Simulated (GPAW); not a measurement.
# Calculated records

**A Li chain with a Si atom on top of one atom: transmission at several levels**

The cell holds 12 atoms: 11 Li and 1 Si. Its edges and angles: a = 9.000 Å, b = 9.000 Å, c = 32.450 Å, α = 90.0°, β = 90.0°, γ = 90.0°. Regions: left lead, 5 atoms (5 Li); channel, 2 atoms (1 Li and 1 Si); right lead, 5 atoms (5 Li). Vacuum lies along a and b. The structure is stacked along c, and the current runs across the ab planes.

```
method                                             : GPAW LCAO, PAW setups; Landauer transmission from Green's functions with principal layers (ASE), zero bias (and 1 further level or step)
program                                            : GPAW 26.7.0
settings of one run                                : DZP basis, PBE, grid spacing 0.2 Å, smearing width 0.1 eV, energies (-2, 2, 0.05) eV, broadening 0.0001 eV, 1×1×3 SCF mesh, 13 k-points along the leads, period 8.85 Å, temperature 500 K, bias (0.1, 0.2, 0.5, 1, 1.5, 2) V
cost                                               : 6 runs, 2.3 min in all on 1 thread of Arm Neoverse V2, shared host (the runs of this entry)
notes                                              : The geometry was built from estimated bond lengths and not relaxed, so the numbers describe this model structure. The run had no spin polarisation, so a magnetic state, which chains and small molecules with open shells often have, wasn’t tested. The currents use the zero-bias T(E) throughout, which holds only while the bias is small against the distance to the nearest feature.
conductance                                        : 0.523 G₀
transmission at the Fermi level, mean of the spins : 0.526
thermopower                                        : 6.43 μV/K
```

In the dzp basis the junction conducts 0.523 G₀ at 500 K, with T = 0.526 a spin at the Fermi level; the szp basis reaches that conductance within 10 %. At the Fermi level one eigenchannel carries the current (0.53).

### The basis that the transmission of a Ag chain with one Zn atom in line needs

The cell holds 13 atoms: 12 Ag and 1 Zn. Cell: a = 9.000 Å, b = 9.000 Å, c = 34.470 Å, α = 90.0°, β = 90.0°, γ = 90.0°. Regions: left lead, 6 atoms (6 Ag); channel, 1 atom (1 Zn); right lead, 6 atoms (6 Ag). Vacuum lies along a and b. The structure is stacked along c, and the current runs across the ab planes.

```
method                                             : GPAW LCAO, PAW setups; Landauer transmission from Green's functions with principal layers (ASE), zero bias (and 1 further level or step)
program                                            : GPAW 26.7.0
settings of one run                                : DZP basis, PBE, grid spacing 0.2 Å, smearing width 0.1 eV, energies (-2, 2, 0.05) eV, broadening 0.0001 eV, 1×1×3 SCF mesh, 11 k-points along the leads, period 10.64 Å, temperature 200 K, bias (0.1, 0.2, 0.5, 1, 1.5, 2) V
cost                                               : 6 runs, 5.3 min in all on 1 thread of Arm Neoverse V2, shared host (the runs of this entry)
notes                                              : The geometry was built from estimated bond lengths and not relaxed, so the numbers describe this model structure. The currents use the zero-bias T(E) throughout, which holds only while the bias is small against the distance to the nearest feature.
conductance                                        : 0.981 G₀
transmission at the Fermi level, mean of the spins : 0.982
thermopower                                        : about 0 (under 1.5 μV/K)
```

In the dzp basis the junction conducts 0.981 G₀ at 200 K, with T = 0.982 a spin at the Fermi level; the sz basis reaches that conductance within 10 %. At the Fermi level one eigenchannel carries the current (0.98).

[Logs are printed without paths, hosts, clocks, repeated set-up lines and the standing remarks that a program may print on its own settings, such as how far it seeks lower states.]

[Hosts, paths, dates, database ids (printed as entryN), source tags and the programs' standing remarks are cut or masked in the printed files.]
